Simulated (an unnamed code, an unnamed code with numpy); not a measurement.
# ZnS (2H polytype, cell built by hand): Seebeck coefficient, 900 K against p-type doping, fitted and tested on a withheld row

System: ZnS (2H polytype, cell built by hand), 2 Zn and 2 S in the cell, space group P6_3mc. Cell as run: a = 3.807, b = 3.807, c = 6.246 Å, angles 90.0, 90.0, 120.0°, 4 atoms. From the study “Band extrema and thermoelectric coefficients of ZnS (2H polytype, cell built by hand)”.

Method: DFT r2SCAN, scalar-relativistic, plane waves, PAW; PAW set soft_1 (unnamed code). Settings shared by all rows: cutoff 500 eV. Semilocal functionals usually give gaps that are too small, and light masses that are too light along with them. The cell was built by hand with ideal stacking and relaxed free-standing, without a substrate.

Boltzmann transport in rigid bands with a constant relaxation time, without phonon drag. Mean of the diagonal.

Results; the value marked ? is withheld:

| p-type doping (cm⁻³) | Seebeck coefficient, 900 K (μV/K) |
| --- | --- |
| 1.000e17 | 929.1 |
| 1.000e18 | 730.7 |
| 3.000e18 | 636.1 |
| 1.000e19 | 532.6 |
| 3.000e19 | ? |
| 1.000e20 | 336.8 |
| 3.000e20 | 247.6 |
| 1.000e21 | 158.5 |

Q: Fit the rows given and predict the Seebeck coefficient, 900 K at p-type doping = 3.000e19 cm⁻³.

**Law.** For a non-degenerate semiconductor the Seebeck coefficient moves by (k/e) ln 10 = 198 μV/K for each decade of carriers, a straight line in log10 n. Only rows with |S| over 200 μV/K (a picked bound, near the onset of degeneracy) and past any maximum of |S| are used. In symbols, S = c0 + c1 log10 n, with Seebeck coefficient, 900 K in μV/K.

**Fit.** Least squares on 6 rows: the means are 18.8257 for log10 n and 568.817 for the value; the sums about the means are Sxx = 8.27271 and Sxy = -1624.09. So c1 = Sxy/Sxx = -196.319 and c0 = 568.817 − c1 × 18.8257 = 4264.66.

| p-type doping (cm⁻³) | log10 n | computed | fit | computed − fit |
| --- | --- | --- | --- | --- |
| 1.000e17 | 17 | 929.1 | 927.24 | 1.86 |
| 1.000e18 | 18 | 730.7 | 730.92 | -0.22 |
| 3.000e18 | 18.477 | 636.1 | 637.27 | -1.17 |
| 1.000e19 | 19 | 532.6 | 534.60 | -2.00 |
| 1.000e20 | 20 | 336.8 | 338.28 | -1.48 |
| 3.000e20 | 20.477 | 247.6 | 244.64 | 2.96 |

The slope is -196 μV/K a decade, 99 % of the non-degenerate 198.

**Prediction.** At p-type doping = 3.000e19 cm⁻³, log10 n = 19.477, so the law predicts 440.95 μV/K. The computed value is 438.5 μV/K, 2.45 below the prediction (0.6 % of it). The row lies between fitted rows, so this is an interpolation. The miss is 1.3 times the rms residual of the fit, 1.82.

Wall times in the study that this comes from, which may hold more runs than are used here (unnamed code, r2SCAN, ZnS, 4 atoms, k-mesh 6×6×4, cutoff 500 eV), all on 4 threads of Intel Xeon at 2.50GHz (Skylake/Cascade Lake), shared host:

| run | dense mesh | runs | wall time |
| --- | --- | --- | --- |
| SCF | – | 1 | 7.4 s |
| cell relaxation | – | 2 | 30 to 35 s each |
| SCF, dense-mesh levels and bands, from a saved state | 18×18×8 | 1 | 36 s |
| SCF and states at listed k-points, from a saved state | – | 3 | 9.5 to 27 s each |

Each time is that of one step. Some steps read the files of earlier runs, which need not all be listed here.

[Hosts, paths, dates, database ids (printed as entryN), source tags and the programs' standing remarks are cut or masked in the printed files.]
